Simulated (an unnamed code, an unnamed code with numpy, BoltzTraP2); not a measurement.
## Mg2SO (invented, alpha-NaFeO2 type): Seebeck coefficient, 600 K against p-type doping, fitted and tested on a withheld row

System: Mg2SO (invented, alpha-NaFeO2 type), 1 O, 1 S and 2 Mg in the cell, space group R-3m. Cell as run: a = 5.877, b = 5.877, c = 5.877 Å, angles 33.3, 33.3, 33.3°, 4 atoms. From the study “Band extrema and thermoelectric coefficients of Mg2SO (invented, alpha-NaFeO2 type)”.

Method: DFT PBE, scalar-relativistic, plane waves, PAW (unnamed code). Settings shared by all rows: cutoff 420 eV. Semilocal functionals usually give gaps that are too small, and light masses that are too light along with them. The structure was built on a prototype and is not known to exist; its stability against other structures was not tested.

Boltzmann transport in rigid bands with a constant relaxation time, without phonon drag. Mean of the diagonal.

Results; the value marked ? is withheld:

```csv
p-type doping (cm⁻³),"Seebeck coefficient, 600 K (μV/K)"
1.000e17,606.4
1.000e18,678.8
3.000e18,588.2
1.000e19,?
3.000e19,390.5
1.000e20,287.4
3.000e20,194.5
1.000e21,99.3
```

**Question.** Choose a law, fit it, and give the withheld Seebeck coefficient, 600 K (p-type doping = 1.000e19 cm⁻³).

**Law.** For a non-degenerate semiconductor the Seebeck coefficient moves by (k/e) ln 10 = 198 μV/K for each decade of carriers, a straight line in log10 n. Only rows with |S| over 200 μV/K (a picked bound, near the onset of degeneracy) and past any maximum of |S| are used. In symbols, S = c0 + c1 log10 n, with Seebeck coefficient, 600 K in μV/K.

**Fit.** Least squares on 3 rows: the means are 19.318 for log10 n and 422.033 for the value; the sums about the means are Sxx = 1.19769 and Sxy = -236.58. So c1 = Sxy/Sxx = -197.531 and c0 = 422.033 − c1 × 19.318 = 4237.93.

```csv
p-type doping (cm⁻³),log10 n,computed,fit,computed − fit
3.000e18,18.477,588.2,588.15,0.05
3.000e19,19.477,390.5,390.62,-0.12
1.000e20,20,287.4,287.31,0.09
```

The slope is -198 μV/K a decade, 100 % of the non-degenerate 198.

**Prediction.** At p-type doping = 1.000e19 cm⁻³, log10 n = 19, so the law predicts 484.84 μV/K. The computed value is 485.0 μV/K, 0.16 above the prediction (under 0.1 % of it). The row lies between fitted rows, so this is an interpolation.

Measured cost of this study's runs, whether or not they are used above (unnamed code, PBE, Mg2SO, 4 atoms, cutoff 420 eV), all on 2 threads of Intel Xeon 6975P-C (Granite Rapids), shared host:

| run | k-mesh | dense mesh | runs | wall time |
| --- | --- | --- | --- | --- |
| SCF | 6×6×6 | – | 1 | 1.4 s |
| cell relaxation | 9×9×9 | – | 3 | 4.6 to 6.6 s each |
| SCF | 9×9×9 | – | 2 | 1.1 to 4.5 s each |
| SCF, dense-mesh levels and bands, from a saved state | 9×9×9 | 18×18×18 | 1 | 6.9 s |
| SCF and states at listed k-points, from a saved state | 9×9×9 | – | 1 | 2.4 s |

[Launcher and loader lines and one remark on files are left out of these logs.]

[Logs are printed without paths, hosts, clocks, repeated set-up lines and the standing remarks that a program may print on its own settings, such as how far it seeks lower states.]

[Hosts, paths, dates, database ids (printed as entryN), source tags and the programs' standing remarks are cut or masked in the printed files.]
